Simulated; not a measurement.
# 1T-VClI bilayer, like faces together: dipole of the cell against applied field, fitted and tested on a withheld row

System: 1T-VClI bilayer, like faces together, 2 I, 2 V and 2 Cl in the cell. Cell as run: a = 3.840, b = 3.840, c = 26.686 Å, angles 90.0, 90.0, 120.0°, 6 atoms. From the study “1T-VClI bilayer (like faces together) in a perpendicular field”.

Method: plane-wave DFT, PBE-D3(BJ), built-in PAW; response to a field along the normal, atoms held. The program's warnings: stability check not made and xc potential rough in thin density. Semilocal functionals give gaps that are too small, and excitons are not included. Spin-orbit coupling is left out, which matters for the bands of elements this heavy.

Computed values, one withheld:

| applied field (V/Å) | dipole of the cell (e·Å) |
| --- | --- |
| -0.05 | ? |
| 0 | -0.0023 |
| 0.05 | 0.0301 |
| 0.1 | 0.0625 |
| 0.2 | 0.1274 |
| 0.3 | 0.1929 |

**Question.** Choose a law, fit it, and give the withheld dipole of the cell (applied field = -0.05 V/Å).

**Law.** In a weak field the induced dipole is proportional to the field, so the points should lie on a straight line whose intercept is the permanent dipole. In symbols, p = c0 + c1 F, with dipole of the cell in e·Å.

**Fit.** Least squares on 5 rows: the means are 0.13 for F and 0.08212 for the value; the sums about the means are Sxx = 0.058 and Sxy = 0.037727. So c1 = Sxy/Sxx = 0.650466 and c0 = 0.08212 − c1 × 0.13 = -0.0024405.

| applied field (V/Å) | computed | fit | computed − fit |
| --- | --- | --- | --- |
| 0 | -0.0023 | -0.00244 | 0.00014 |
| 0.05 | 0.0301 | 0.03008 | 0.00002 |
| 0.1 | 0.0625 | 0.06261 | -0.00011 |
| 0.2 | 0.1274 | 0.12765 | -0.00025 |
| 0.3 | 0.1929 | 0.19270 | 0.00020 |

The slope, 0.65 e Å²/V, is the response of the cell; times 14.40 eV Å it is a polarisability volume α of 9.37 Å³. Over the cell's area of 12.77 Å², 4πα/A = 9.22 Å, which in a slab model is d (1 − 1/ε).

**Prediction.** At applied field = -0.05 V/Å the law predicts -0.03496 e·Å. The computed value is -0.0348 e·Å, 0.00016 above the prediction. The row lies beyond the fitted rows, so this is an extrapolation. The miss is about equal to the rms residual of the fit, 0.00016.

Measured cost of this study's runs, whether or not they are used above (PBE-D3(BJ), spin-polarised, VICl, 6 atoms, k-mesh 12×12×1, cutoff 420 eV), all on 4 threads of AMD EPYC 9R45 (Zen 5), shared host:

| run | runs | wall time |
| --- | --- | --- |
| SCF, bands and DOS | 2 | 20 to 21 s each |
| SCF and bands | 4 | 13 to 15 s each |

[Hosts, paths, dates, database ids (printed as entryN), source tags and the programs' standing remarks are cut or masked in the printed files.]

[Maps of the electrostatic potential energy from the program leave out the sawtooth potential of an applied field or a dipole correction, so their vacuum need not be flat; planar profiles and work functions include it.]
